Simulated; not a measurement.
# Converging the field response of a CaTiO3 (001), CaO faces film, part 2 of 3

Aim: a convergence study of the equivalent conductor thickness of a CaTiO3 (001), CaO faces film, with the cost of each setting.

Plane-wave DFT, PBE, built-in PAW (the session's first sound run).

So far, equivalent conductor thickness p/(ε₀AE) (Å): step 2 (run, setting first choice) 9.14; step 5 (run, box 25.7 Å (run 2)) 9.14; step 6 (run, box 25.7 Å (run 3)) 11.3; step 7 (run, box 25.7 Å (run 4)) 9.44; step 8 (single point, box 25.7 Å (run 2)) 9.14.

**9. Run, box 25.7 Å (run 5)**

Contents of input.yaml:

```yaml
crystal:
  lattice:
    - [3.83, 0.0, 0.0]
    - [0.0, 3.83, 0.0]
    - [0.0, 0.0, 25.66]
  atoms:
    - { symbol: Ca, position: [0.0, 0.0, 0.3507404521] }
    - { symbol: O, position: [0.5, 0.5, 0.3507404521] }
    - { symbol: Ti, position: [0.5, 0.5, 0.425370226] }
    - { symbol: O, position: [0.0, 0.5, 0.425370226] }
    - { symbol: O, position: [0.5, 0.0, 0.425370226] }
    - { symbol: Ca, position: [0.0, 0.0, 0.5] }
    - { symbol: O, position: [0.5, 0.5, 0.5] }
    - { symbol: Ti, position: [0.5, 0.5, 0.574629774] }
    - { symbol: O, position: [0.0, 0.5, 0.574629774] }
    - { symbol: O, position: [0.5, 0.0, 0.574629774] }
    - { symbol: Ca, position: [0.0, 0.0, 0.6492595479] }
    - { symbol: O, position: [0.5, 0.5, 0.6492595479] }
kpoints:
  mp_grid: { grid: [16, 16, 1] }
hamiltonian:
  xc: pbe
scf:
  occupations: { method: fixed }
  convergence: { dr2_threshold: 1.0e-10 }
efield:
  axis: 3
  dipole_correction: true
  ramp_position: 0.97
  ramp_width: 0.06
  amplitude: 0.1
output:
  write_potential: true
  write_density: true
  volumetric_format: npy
```

On the command line:

```bash
> dft run input.yaml --threads 4 --pin off --max-ram 6144MiB --backend cpu --events-out ev --progress --plain --runs-dir out
```

Numbers of over 12 decimals in the logs are rounded to 6 here.

Output:

```text
[...]
Crystal: 12 atoms, lattice volume = 376.404 Å³
Basis set: ecut = 420 eV, 7341 PW (Γ)
Bands: 60, of which v1, the nominal top of the filled ones, is band 48 counted from 1 (47 counted from 0)
Symmetry: 8 space group operations
k-points: 45 of 256
[...]
k-point 0: bands = [... 44 lower, 1.0515, 1.0515, 1.2689, 1.2689, 3.3472, 3.7529, 3.7717, 3.8912, ... 8 higher]
  k-point 1: bands = [... 44 lower, 1.0037, 1.0042, 1.1327, 1.2422, 3.3793, 3.7791, 3.8704, 3.9833, ... 8 higher]
  k-point 2: bands = [... 44 lower, 0.7806, 0.8893, 1.0693, 1.1823, 3.4758, 3.8631, 4.1326, 4.2269, ... 8 higher]
  k-point 44: bands = [... 44 lower, 1.4433, 1.4433, 1.5991, 1.6758, 5.8716, 5.8716, 5.9993, 5.9993, ... 8 higher]
[key lines of the parts left out:]
SCF converged after 16 iterations
Free energy (F): -14439.125864 eV
Fermi energy:    1.675804 eV
Dipole field:    D = 0.035622 V/Å  (p = 0.074098 e·Å, saw-weighted, corrected)
```

Elapsed: 35 s, on 4 threads of Intel Xeon Platinum 8488C (Sapphire Rapids), shared host; peak memory 1.4 GiB; 2.3 min of CPU time.

The dipole corresponds to a conductor 9.141 Å thick, -0.00 % from the first choice, at 3.3 times its CPU time.

**10. Single point, box 17.7 Å**

The cell differs from the one that the last finished run ended in (c 25.660 → 17.660 Å).

input.yaml, the sections that differ from step 9:

```yaml
crystal:
  lattice:
    - [3.83, 0.0, 0.0]
    - [0.0, 3.83, 0.0]
    - [0.0, 0.0, 17.66]
  atoms:
    - { symbol: Ca, position: [0.0, 0.0, 0.2831257078] }
    - { symbol: O, position: [0.5, 0.5, 0.2831257078] }
    - { symbol: Ti, position: [0.5, 0.5, 0.3915628539] }
    - { symbol: O, position: [0.0, 0.5, 0.3915628539] }
    - { symbol: O, position: [0.5, 0.0, 0.3915628539] }
    - { symbol: Ca, position: [0.0, 0.0, 0.5] }
    - { symbol: O, position: [0.5, 0.5, 0.5] }
    - { symbol: Ti, position: [0.5, 0.5, 0.6084371461] }
    - { symbol: O, position: [0.0, 0.5, 0.6084371461] }
    - { symbol: O, position: [0.5, 0.0, 0.6084371461] }
    - { symbol: Ca, position: [0.0, 0.0, 0.7168742922] }
    - { symbol: O, position: [0.5, 0.5, 0.7168742922] }
kpoints:
  mp_grid: { grid: [8, 8, 1] }
# hamiltonian, scf, efield, output: as in step 9
```

Output:

```text
[...]
Crystal: 12 atoms, lattice volume = 259.053 Å³
Basis set: ecut = 420 eV, 5075 PW (Γ)
Bands: 60, of which v1, the nominal top of the filled ones, is band 48 counted from 1 (47 counted from 0)
Symmetry: 8 space group operations
k-points: 15 of 64
[...]
k-point 0: bands = [... 44 lower, 3.1779, 3.1779, 3.3953, 3.3953, 5.4267, 5.8982, 5.9812, 6.0178, ... 8 higher]
  k-point 1: bands = [... 44 lower, 2.9071, 3.0157, 3.1963, 3.3088, 5.5638, 6.0646, 6.2590, 6.3535, ... 8 higher]
  k-point 2: bands = [... 44 lower, 2.7685, 3.1838, 3.1962, 3.2596, 5.9659, 6.4069, 6.5814, 7.0042, ... 8 higher]
  k-point 14: bands = [... 44 lower, 3.5698, 3.5698, 3.7257, 3.8025, 7.9983, 7.9983, 8.1231, 8.1231, ... 8 higher]
[key lines of the parts left out:]
SCF converged after 16 iterations
Free energy (F): -14439.124904 eV
Fermi energy:    3.802550 eV
Dipole field:    D = 0.051521 V/Å  (p = 0.073759 e·Å, saw-weighted, corrected)
```

It took 6.9 s on 4 threads; peak memory 0.79 GiB.

The dipole corresponds to a conductor 9.099 Å thick, -0.46 % from the first choice, at 0.63 times its CPU time.

**11. Run, box 21.7 Å**

The cell differs from the one that the last finished run ended in (c 17.660 → 21.660 Å).

input.yaml, the sections that differ from step 10:

```yaml
crystal:
  lattice:
    - [3.83, 0.0, 0.0]
    - [0.0, 3.83, 0.0]
    - [0.0, 0.0, 21.66]
  atoms:
    - { symbol: Ca, position: [0.0, 0.0, 0.323176362] }
    - { symbol: O, position: [0.5, 0.5, 0.323176362] }
    - { symbol: Ti, position: [0.5, 0.5, 0.411588181] }
    - { symbol: O, position: [0.0, 0.5, 0.411588181] }
    - { symbol: O, position: [0.5, 0.0, 0.411588181] }
    - { symbol: Ca, position: [0.0, 0.0, 0.5] }
    - { symbol: O, position: [0.5, 0.5, 0.5] }
    - { symbol: Ti, position: [0.5, 0.5, 0.588411819] }
    - { symbol: O, position: [0.0, 0.5, 0.588411819] }
    - { symbol: O, position: [0.5, 0.0, 0.588411819] }
    - { symbol: Ca, position: [0.0, 0.0, 0.676823638] }
    - { symbol: O, position: [0.5, 0.5, 0.676823638] }
# kpoints, hamiltonian, scf, efield, output: as in step 10
```

Output:

```text
[...]
Crystal: 12 atoms, lattice volume = 317.728 Å³
Basis set: ecut = 420 eV, 6169 PW (Γ)
Bands: 60, of which v1, the nominal top of the filled ones, is band 48 counted from 1 (47 counted from 0)
Symmetry: 8 space group operations
k-points: 15 of 64
[...]
k-point 0: bands = [... 44 lower, 1.9177, 1.9177, 2.1350, 2.1350, 4.2134, 4.6234, 4.6378, 4.7573, ... 8 higher]
  k-point 1: bands = [... 44 lower, 1.6467, 1.7554, 1.9353, 2.0484, 4.3429, 4.7298, 4.9987, 5.0930, ... 8 higher]
  k-point 2: bands = [... 44 lower, 1.5083, 1.9235, 1.9361, 1.9992, 4.7341, 5.0972, 5.3209, 5.7439, ... 8 higher]
  k-point 14: bands = [... 44 lower, 2.3093, 2.3093, 2.4653, 2.5419, 6.7377, 6.7377, 6.8653, 6.8653, ... 8 higher]
[key lines of the parts left out:]
SCF converged after 16 iterations
Free energy (F): -14439.125868 eV
Fermi energy:    2.541916 eV
Dipole field:    D = 0.042198 V/Å  (p = 0.074094 e·Å, saw-weighted, corrected)
```

Wall time 8.6 s (4 threads); peak memory 0.9 GiB; 33 s of CPU time.

The dipole corresponds to a conductor 9.140 Å thick, -0.01 % from the first choice, at 0.79 times its CPU time.

**12. Run, box 33.7 Å**

The cell differs from the one that the last finished run ended in (c 21.660 → 33.660 Å).

input.yaml, the sections that differ from step 11:

```yaml
crystal:
  lattice:
    - [3.83, 0.0, 0.0]
    - [0.0, 3.83, 0.0]
    - [0.0, 0.0, 33.66]
  atoms:
    - { symbol: Ca, position: [0.0, 0.0, 0.3862150921] }
    - { symbol: O, position: [0.5, 0.5, 0.3862150921] }
    - { symbol: Ti, position: [0.5, 0.5, 0.443107546] }
    - { symbol: O, position: [0.0, 0.5, 0.443107546] }
    - { symbol: O, position: [0.5, 0.0, 0.443107546] }
    - { symbol: Ca, position: [0.0, 0.0, 0.5] }
    - { symbol: O, position: [0.5, 0.5, 0.5] }
    - { symbol: Ti, position: [0.5, 0.5, 0.556892454] }
    - { symbol: O, position: [0.0, 0.5, 0.556892454] }
    - { symbol: O, position: [0.5, 0.0, 0.556892454] }
    - { symbol: Ca, position: [0.0, 0.0, 0.6137849079] }
    - { symbol: O, position: [0.5, 0.5, 0.6137849079] }
# kpoints, hamiltonian, scf, efield, output: as in step 11
```

Output:

```text
[...]
Crystal: 12 atoms, lattice volume = 493.755 Å³
Basis set: ecut = 420 eV, 9649 PW (Γ)
Bands: 60, of which v1, the nominal top of the filled ones, is band 48 counted from 1 (47 counted from 0)
Symmetry: 8 space group operations
k-points: 15 of 64
[...]
k-point 0: bands = [... 44 lower, -0.0632, -0.0632, 0.1542, 0.1542, 2.2278, 2.6350, 2.6572, 2.7766, ... 8 higher]
  k-point 1: bands = [... 44 lower, -0.3341, -0.2254, -0.0454, 0.0677, 2.3567, 2.7465, 3.0180, 3.1123, ... 8 higher]
  k-point 2: bands = [... 44 lower, -0.4726, -0.0573, -0.0447, 0.0184, 2.7484, 3.1175, 3.3402, 3.6853, ... 8 higher]
  k-point 14: bands = [... 44 lower, 0.3287, 0.3287, 0.4846, 0.5612, 4.7570, 4.7570, 4.8846, 4.8846, ... 8 higher]
[key lines of the parts left out:]
SCF converged after 17 iterations
Free energy (F): -14439.126309 eV
Fermi energy:    0.561207 eV
Dipole field:    D = 0.027156 V/Å  (p = 0.074099 e·Å, saw-weighted, corrected)
```

Elapsed: 14 s, on 4 threads; peak memory 1.2 GiB.

The dipole corresponds to a conductor 9.141 Å thick, +0.00 % from the first choice, at 1.3 times its CPU time.

**13. Single point, box 25.7 Å (run 3)**

input.yaml, the sections that differ from step 12:

```yaml
crystal:
  lattice:
    - [3.83, 0.0, 0.0]
    - [0.0, 3.83, 0.0]
    - [0.0, 0.0, 25.66]
  atoms:
    - { symbol: Ca, position: [0.0, 0.0, 0.3507404521] }
    - { symbol: O, position: [0.5, 0.5, 0.3507404521] }
    - { symbol: Ti, position: [0.5, 0.5, 0.425370226] }
    - { symbol: O, position: [0.0, 0.5, 0.425370226] }
    - { symbol: O, position: [0.5, 0.0, 0.425370226] }
    - { symbol: Ca, position: [0.0, 0.0, 0.5] }
    - { symbol: O, position: [0.5, 0.5, 0.5] }
    - { symbol: Ti, position: [0.5, 0.5, 0.574629774] }
    - { symbol: O, position: [0.0, 0.5, 0.574629774] }
    - { symbol: O, position: [0.5, 0.0, 0.574629774] }
    - { symbol: Ca, position: [0.0, 0.0, 0.6492595479] }
    - { symbol: O, position: [0.5, 0.5, 0.6492595479] }
efield:
  axis: 3
  dipole_correction: true
  ramp_position: 0.97
  ramp_width: 0.06
  amplitude: 0.005
# kpoints, hamiltonian, scf, output: as in step 12
```

Output:

```text
[...]
Crystal: 12 atoms, lattice volume = 376.404 Å³
Basis set: ecut = 420 eV, 7341 PW (Γ)
Bands: 60, of which v1, the nominal top of the filled ones, is band 48 counted from 1 (47 counted from 0)
Symmetry: 8 space group operations
k-points: 15 of 64
[...]
k-point 0: bands = [... 44 lower, 1.0570, 1.0570, 1.2661, 1.2661, 3.4935, 3.6245, 3.7810, 3.8847, ... 8 higher]
  k-point 1: bands = [... 44 lower, 0.7803, 0.8938, 1.0670, 1.1804, 3.6338, 3.7230, 4.1440, 4.2185, ... 8 higher]
  k-point 2: bands = [... 44 lower, 0.6460, 1.0561, 1.0858, 1.1179, 4.0348, 4.0815, 4.4571, 4.8929, ... 8 higher]
  k-point 14: bands = [... 44 lower, 1.4432, 1.4432, 1.6140, 1.6640, 5.8996, 5.8996, 5.9822, 5.9822, ... 8 higher]
[key lines of the parts left out:]
SCF converged after 16 iterations
Free energy (F): -14439.122093 eV
Fermi energy:    1.663966 eV
Dipole field:    D = 0.001781 V/Å  (p = 0.003704 e·Å, saw-weighted, corrected)
```

It took 10 s on 4 threads; peak memory 1 GiB; 39 s of CPU time.

The dipole corresponds to a conductor 9.138 Å thick, -0.03 % from the first choice, at 0.92 times its CPU time.

**14. Single point, box 25.7 Å (run 4)**

Edit input.yaml of step 13 so:

```diff
@@ -30,3 +30,3 @@
   ramp_width: 0.06
-  amplitude: 0.005
+  amplitude: 0.03
 output:
```

Output:

```text
[...]
Crystal: 12 atoms, lattice volume = 376.404 Å³
Basis set: ecut = 420 eV, 7341 PW (Γ)
Bands: 60, of which v1, the nominal top of the filled ones, is band 48 counted from 1 (47 counted from 0)
Symmetry: 8 space group operations
k-points: 15 of 64
[...]
k-point 0: bands = [... 44 lower, 1.0565, 1.0565, 1.2664, 1.2664, 3.4717, 3.6448, 3.7802, 3.8853, ... 8 higher]
  k-point 1: bands = [... 44 lower, 0.7803, 0.8934, 1.0672, 1.1806, 3.6064, 3.7489, 4.1429, 4.2193, ... 8 higher]
  k-point 2: bands = [... 44 lower, 0.6457, 1.0563, 1.0839, 1.1198, 3.9989, 4.1160, 4.4569, 4.8913, ... 8 higher]
  k-point 14: bands = [... 44 lower, 1.4432, 1.4432, 1.6124, 1.6653, 5.8966, 5.8966, 5.9842, 5.9842, ... 8 higher]
[key lines of the parts left out:]
SCF converged after 16 iterations
Free energy (F): -14439.122417 eV
Fermi energy:    1.665279 eV
Dipole field:    D = 0.010683 V/Å  (p = 0.022222 e·Å, saw-weighted, corrected)
```

It took 10 s on 4 threads; peak memory 1 GiB; 40 s of CPU time.

The dipole corresponds to a conductor 9.138 Å thick, -0.03 % from the first choice, at 0.95 times its CPU time.

**15. Single point, box 25.7 Å (run 5)**

Edit input.yaml of step 14 so:

```diff
@@ -30,3 +30,3 @@
   ramp_width: 0.06
-  amplitude: 0.03
+  amplitude: 0.3
 output:
```

Output:

```text
[...]
Crystal: 12 atoms, lattice volume = 376.404 Å³
Basis set: ecut = 420 eV, 7341 PW (Γ)
Bands: 60, of which v1, the nominal top of the filled ones, is band 48 counted from 1 (47 counted from 0)
Symmetry: 8 space group operations
k-points: 15 of 64
[...]
k-point 0: bands = [... 44 lower, 1.0123, 1.0123, 1.2861, 1.2861, 2.8556, 3.7003, 3.7167, 3.9225, ... 8 higher]
  k-point 1: bands = [... 44 lower, 0.7831, 0.8549, 1.0852, 1.1949, 2.9910, 3.8438, 4.0730, 4.1744, ... 8 higher]
  k-point 2: bands = [... 44 lower, 0.6250, 1.0166, 1.0657, 1.1794, 3.4051, 4.2813, 4.4357, 4.5385, ... 8 higher]
  k-point 14: bands = [... 44 lower, 1.4441, 1.4441, 1.5348, 1.7156, 5.7490, 5.7490, 5.9066, 6.0262, ... 8 higher]
[key lines of the parts left out:]
SCF converged after 16 iterations
Free energy (F): -14439.155473 eV
Fermi energy:    1.715643 eV
Dipole field:    D = 0.107211 V/Å  (p = 0.223014 e·Å, saw-weighted, corrected)
```

Elapsed: 11 s, on 4 threads; peak memory 1 GiB.

The dipole corresponds to a conductor 9.170 Å thick, +0.32 % from the first choice, at 0.97 times its CPU time.

**16. Single point, box 25.7 Å (run 6)**

Edit input.yaml of step 15 so:

```diff
@@ -24,3 +24,3 @@
   occupations: { method: fixed }
-  convergence: { dr2_threshold: 1.0e-10 }
+  convergence: { dr2_threshold: 0.0001 }
 efield:
@@ -30,3 +30,3 @@
   ramp_width: 0.06
-  amplitude: 0.3
+  amplitude: 0.1
 output:
```

Output:

```text
[...]
Crystal: 12 atoms, lattice volume = 376.404 Å³
Basis set: ecut = 420 eV, 7341 PW (Γ)
Bands: 60, of which v1, the nominal top of the filled ones, is band 48 counted from 1 (47 counted from 0)
Symmetry: 8 space group operations
k-points: 15 of 64
[...]
k-point 0: bands = [... 44 lower, 1.0458, 1.0458, 1.2635, 1.2635, 3.3484, 3.7546, 3.7654, 3.8847, ... 8 higher]
  k-point 1: bands = [... 44 lower, 0.7759, 0.8838, 1.0658, 1.1772, 3.4769, 3.8646, 4.1263, 4.2204, ... 8 higher]
  k-point 2: bands = [... 44 lower, 0.6373, 1.0525, 1.0651, 1.1292, 3.8676, 4.2347, 4.4489, 4.8716, ... 8 higher]
  k-point 14: bands = [... 44 lower, 1.4382, 1.4382, 1.5934, 1.6695, 5.8672, 5.8672, 5.9952, 5.9952, ... 8 higher]
[key lines of the parts left out:]
SCF converged after 9 iterations
Free energy (F): -14439.125750 eV
Fermi energy:    1.669484 eV
Dipole field:    D = 0.035816 V/Å  (p = 0.074502 e·Å, saw-weighted, corrected)
```

Run time: 9.4 s. Hardware: 4 threads; peak memory 0.99 GiB; 36 s of CPU time.

The dipole corresponds to a conductor 9.190 Å thick, +0.55 % from the first choice, at 0.86 times its CPU time.

**17. Single point, box 25.7 Å (run 7)**

Edit input.yaml of step 16 so:

```diff
@@ -24,3 +24,3 @@
   occupations: { method: fixed }
-  convergence: { dr2_threshold: 0.0001 }
+  convergence: { dr2_threshold: 1.0e-06 }
 efield:
```

Output:

```text
[...]
Crystal: 12 atoms, lattice volume = 376.404 Å³
Basis set: ecut = 420 eV, 7341 PW (Γ)
Bands: 60, of which v1, the nominal top of the filled ones, is band 48 counted from 1 (47 counted from 0)
Symmetry: 8 space group operations
k-points: 15 of 64
[...]
k-point 0: bands = [... 44 lower, 1.0512, 1.0512, 1.2685, 1.2685, 3.3475, 3.7528, 3.7711, 3.8905, ... 8 higher]
  k-point 1: bands = [... 44 lower, 0.7802, 0.8889, 1.0689, 1.1819, 3.4761, 3.8630, 4.1320, 4.2262, ... 8 higher]
  k-point 2: bands = [... 44 lower, 0.6418, 1.0570, 1.0697, 1.1326, 3.8669, 4.2332, 4.4541, 4.8772, ... 8 higher]
  k-point 14: bands = [... 44 lower, 1.4430, 1.4430, 1.5989, 1.6753, 5.8713, 5.8713, 5.9988, 5.9988, ... 8 higher]
[key lines of the parts left out:]
SCF converged after 11 iterations
Free energy (F): -14439.125787 eV
Fermi energy:    1.675273 eV
Dipole field:    D = 0.035541 V/Å  (p = 0.073930 e·Å, saw-weighted, corrected)
```

Elapsed: 9.6 s, on 4 threads; peak memory 1 GiB.

The dipole corresponds to a conductor 9.120 Å thick, -0.23 % from the first choice, at 0.88 times its CPU time.

**18. Single point, box 25.7 Å (run 8)**

Edit input.yaml of step 17 so:

```diff
@@ -24,3 +24,3 @@
   occupations: { method: fixed }
-  convergence: { dr2_threshold: 1.0e-06 }
+  convergence: { dr2_threshold: 1.0e-08 }
 efield:
```

Output:

```text
[...]
Crystal: 12 atoms, lattice volume = 376.404 Å³
Basis set: ecut = 420 eV, 7341 PW (Γ)
Bands: 60, of which v1, the nominal top of the filled ones, is band 48 counted from 1 (47 counted from 0)
Symmetry: 8 space group operations
k-points: 15 of 64
[...]
k-point 0: bands = [... 44 lower, 1.0515, 1.0515, 1.2689, 1.2689, 3.3472, 3.7529, 3.7717, 3.8912, ... 8 higher]
  k-point 1: bands = [... 44 lower, 0.7806, 0.8893, 1.0692, 1.1823, 3.4758, 3.8630, 4.1326, 4.2269, ... 8 higher]
  k-point 2: bands = [... 44 lower, 0.6421, 1.0574, 1.0699, 1.1330, 3.8666, 4.2333, 4.4547, 4.8778, ... 8 higher]
  k-point 14: bands = [... 44 lower, 1.4433, 1.4433, 1.5991, 1.6758, 5.8716, 5.8716, 5.9993, 5.9993, ... 8 higher]
[key lines of the parts left out:]
SCF converged after 14 iterations
Free energy (F): -14439.125788 eV
Fermi energy:    1.675804 eV
Dipole field:    D = 0.035621 V/Å  (p = 0.074097 e·Å, saw-weighted, corrected)
```

Wall time 9.9 s (4 threads); peak memory 1 GiB; 38 s of CPU time.

The dipole corresponds to a conductor 9.140 Å thick, -0.00 % from the first choice, at 0.90 times its CPU time.

**19. Single point, box 25.7 Å (run 9)**

This step: plane-wave DFT, LDA, built-in PAW.

Edit input.yaml of step 18 so:

```diff
@@ -21,6 +21,6 @@
 hamiltonian:
-  xc: pbe
+  xc: lda
 scf:
   occupations: { method: fixed }
-  convergence: { dr2_threshold: 1.0e-08 }
+  convergence: { dr2_threshold: 1.0e-10 }
 efield:
```

Output:

```text
[...]
Crystal: 12 atoms, lattice volume = 376.404 Å³
Basis set: ecut = 420 eV, 7341 PW (Γ)
Bands: 60, of which v1, the nominal top of the filled ones, is band 48 counted from 1 (47 counted from 0)
Symmetry: 8 space group operations
k-points: 15 of 64
[...]
k-point 0: bands = [... 44 lower, 0.6787, 0.6787, 0.8994, 0.8994, 3.1495, 3.2947, 3.4175, 3.5337, ... 8 higher]
  k-point 1: bands = [... 44 lower, 0.4062, 0.5102, 0.7019, 0.8106, 3.2735, 3.6273, 3.6703, 3.7658, ... 8 higher]
  k-point 2: bands = [... 44 lower, 0.2587, 0.6844, 0.6975, 0.7631, 3.6523, 3.9885, 4.0031, 4.4384, ... 8 higher]
  k-point 14: bands = [... 44 lower, 1.0738, 1.0738, 1.2334, 1.3107, 5.4625, 5.4625, 5.5904, 5.5904, ... 8 higher]
[key lines of the parts left out:]
SCF converged after 16 iterations
Free energy (F): -14123.309495 eV
Fermi energy:    1.310678 eV
Dipole field:    D = 0.035430 V/Å  (p = 0.073699 e·Å, saw-weighted, corrected)
```

The job ended after 11 s (4 threads; peak memory 1 GiB; 42 s of CPU time).

The dipole corresponds to a conductor 9.091 Å thick, -0.54 % from the first choice, at 0.99 times its CPU time.

(Continued in part 3 of 3.)

[Logs are printed without paths, hosts, clocks, repeated set-up lines and the standing remarks that a program may print on its own settings, such as how far it seeks lower states.]

[Hosts, paths, dates, database ids (printed as entryN), source tags and the programs' standing remarks are cut or masked in the printed files.]

[Maps of the electrostatic potential energy from the program leave out the sawtooth potential of an applied field or a dipole correction, so their vacuum need not be flat; planar profiles and work functions include it.]
